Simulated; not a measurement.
# The stack of 1T-PtSe2 under 1T-ZrS2, shifted by a third of the diagonal between two gates, part 2 of 2

Aim: screening and gap of the neutral stack of 1T-PtSe2 under 1T-ZrS2, shifted by a third of the diagonal between oppositely charged gates.

Plane-wave DFT, PBE-D3(BJ), built-in PAW (the session's first sound run).

So far, gap along the path (eV): step 3 (gated layer, displacement field 0) 0.441; step 4 (displacement field 0.543 V/nm) 0.472; step 5 (displacement field 1.09 V/nm) 0.503; step 6 (displacement field 2.17 V/nm) 0.565.

## (7) Gated layer, displacement field 4.34 V/nm

input.yaml

```yaml
crystal:
  lattice:
    - [3.6777649384, 0.0, 0.0]
    - [-1.8388824692, 3.1850378658, 0.0]
    - [0.0, 0.0, 46.9870302308]
  atoms:
    - { symbol: Se, position: [0.6666666667, 0.3333333333, 0.4096875224] }
    - { symbol: Pt, position: [0.0, 0.0, 0.438239574] }
    - { symbol: Se, position: [0.3333333333, 0.6666666667, 0.466648484] }
    - { symbol: S, position: [0.0, 0.0, 0.5288920549] }
    - { symbol: Zr, position: [0.3333333333, 0.6666666667, 0.5595834948] }
    - { symbol: S, position: [0.6666666667, 0.3333333333, 0.5903124776] }
  periodic: [true, true, false]
  symmetry: { detect: true }
kpoints:
  mp_grid: { grid: [24, 24, 1] }
  band_path:
    path: [[0, 0, 0], [0.5, 0, 0], [0.33333333, 0.33333333, 0], [0, 0, 0]]
    npoints: 16
hamiltonian:
  xc: pbe
  dispersion: d3bj
scf:
  occupations: { method: fermi_dirac, width: 0.02585 }
  convergence: { dr2_threshold: 1.0e-10 }
output:
  forces: true
  eigenvalues: true
  dos: { projected: true, e_range: [-3, 3], de: 0.01 }
  write_potential: true
  write_density: true
  volumetric_format: npy
  elf: true
external_charges:
  - { charge: 0, barrier: 10, axis: 3, height: 30.737, sigma: 0.25 }
  - { charge: -0.028113, axis: 3, height: 32.237, sigma: 0.5 }
  - { charge: 0, barrier: 10, axis: 3, height: 16.25, sigma: 0.25 }
  - { charge: 0.028113, axis: 3, height: 14.75, sigma: 0.5 }
```

The run is started by

```bash
dft run input.yaml --threads 4 --pin off --max-ram 6144MiB --backend cpu --events-out ev --progress --plain --runs-dir out
```

Wall time 1.8 min (4 threads of Arm Neoverse V2, shared host); peak memory 1.8 GiB.

The gap, the smaller of path and mesh, is 0.691 eV.

## (8) The series together

This step: plane-wave DFT, PBE-D3(BJ), built-in PAW; response to a displacement field between two gates.

The potential behind each gate is read from every run and counted from the uncharged case.

This step gave:

```
electrostatic distance between the gates : 7.756 Å
geometric distance between the gates     : 17.49 Å
```

Electron's potential behind the upper gate less behind the lower, less the value without field. Step of the electron's potential energy between the gates against displacement field D/eps0:

```
displacement field D/eps0 (V/nm)  step of the electron's potential energy between the gates (eV)
                            0.00                                                               0
                            0.54                                                           0.419
                            1.09                                                           0.839
                            2.17                                                            1.68
                            4.34                                                            3.37
```

The smaller of the gaps on the path and on the k-mesh, counted as 0 under 0.03 eV. Gap against displacement field D/eps0:

| displacement field D/eps0 (V/nm) | gap (eV) |
| --- | --- |
| 0.00 | 0.441 |
| 0.54 | 0.472 |
| 1.09 | 0.503 |
| 2.17 | 0.565 |
| 4.34 | 0.691 |

By hand: 4.34 V/nm over the 17.49 Å between the sheets would give 7.59 V in vacuum; the run has 3.37 V, as over 7.75 Å.

## (9) The same run with other settings

This step: plane-wave DFT, PBE-D3(BJ), built-in PAW, but for the change named below.

A run with a changed input: it repeats the earlier run at 0.543 V/nm with hamiltonian.pseudopotentials to kind: paw_fr, magnetization to noncollinear: true, spin_orbit: true, scf.mixing.algorithm to broyden, scf.mixing.beta to 0.5 and accuracy to medium.

input.yaml, the sections that differ from step 7:

```yaml
hamiltonian:
  xc: pbe
  dispersion: d3bj
  pseudopotentials: { kind: paw_fr }
scf:
  occupations: { method: fermi_dirac, width: 0.02585 }
  convergence: { dr2_threshold: 1.0e-10 }
  mixing: { algorithm: broyden, beta: 0.5 }
output:
  forces: true
  eigenvalues: true
  write_potential: true
  write_density: true
  volumetric_format: npy
external_charges:
  - { charge: 0, barrier: 10, axis: 3, height: 30.737, sigma: 0.25 }
  - { charge: -0.003514, axis: 3, height: 32.237, sigma: 0.5 }
  - { charge: 0, barrier: 10, axis: 3, height: 16.25, sigma: 0.25 }
  - { charge: 0.003514, axis: 3, height: 14.75, sigma: 0.5 }
magnetization:
  noncollinear: true
  spin_orbit: true
accuracy: medium
# crystal, kpoints: as in step 7
```

Elapsed: 15 min, on 4 threads; peak memory 5.6 GiB; 59 min of CPU time.

This step gave:

| Quantity | Value |
| --- | --- |
| gap along the path | 0.3295 eV |
| smallest direct gap along the path | 0.8264 eV |
| gap, the smaller of path and mesh | 0.3295 eV |
| potential beyond the upper barrier and gate, less the barrier, from the Fermi level | 5.566 eV |

Electronic bands along the path, in eV, zero at the Fermi level of the run, which the smearing sets inside the gap:

```csv
point,band 71,band 72,band 73,band 74,band 75,band 76,band 77,band 78
Γ,-0.47,-0.47,-0.19,-0.19,0.64,0.64,0.64,0.64
halfway,-0.85,-0.77,-0.50,-0.50,0.49,0.49,1.10,1.10
M,-1.98,-1.98,-1.79,-1.79,0.15,0.15,2.06,2.06
halfway,-1.66,-1.63,-1.33,-1.31,0.80,0.81,1.46,1.47
K,-1.48,-1.40,-1.28,-1.24,1.23,1.25,1.30,1.32
halfway,-1.07,-1.05,-0.46,-0.42,1.03,1.05,1.19,1.21
Γ,-0.47,-0.47,-0.19,-0.19,0.64,0.64,0.64,0.64
```

```csv
quantity,this run,earlier run,difference
gap along the path (eV),0.3295,0.4716,-0.14
smallest direct gap along the path (eV),0.8264,1.014,-0.19
"potential beyond the upper barrier and gate, less the barrier, from the Fermi level (eV)",5.566,5.634,-0.068
```

What moves beyond 0.01 in its unit (for the dipole 0.5 % and 5e-5 e·Å): smallest direct gap along the path (-0.188 eV), gap along the path (-0.142 eV) and potential beyond the upper barrier and gate, less the barrier, from the Fermi level (-0.0679 eV).

## (10) Summary of results

* gap with uncharged gates: 0.441 eV
* electrostatic distance between the gates: 7.76 Å
* geometric distance between the gates: 17.5 Å
* gap at 4.34 V/nm: 0.691 eV

What this shows: The gap goes from 0.44 to 0.69 eV at 4.3 V/nm. The layers screen the field: the voltage is that of a vacuum gap 9.7 Å narrower than the real distance. The gates are charged sheets behind model barriers, not atoms. Gaps are the smaller of those on the path and on the mesh; band edges between these points would make them smaller still. Spin-orbit coupling enters in a check alone.

[Logs are printed without paths, hosts, clocks, repeated set-up lines and the standing remarks that a program may print on its own settings, such as how far it seeks lower states.]

[Hosts, paths, dates, database ids (printed as entryN), source tags and the programs' standing remarks are cut or masked in the printed files.]

[Maps of the electrostatic potential energy from the program leave out the sawtooth potential of an applied field or a dipole correction, so their vacuum need not be flat; planar profiles and work functions include it.]
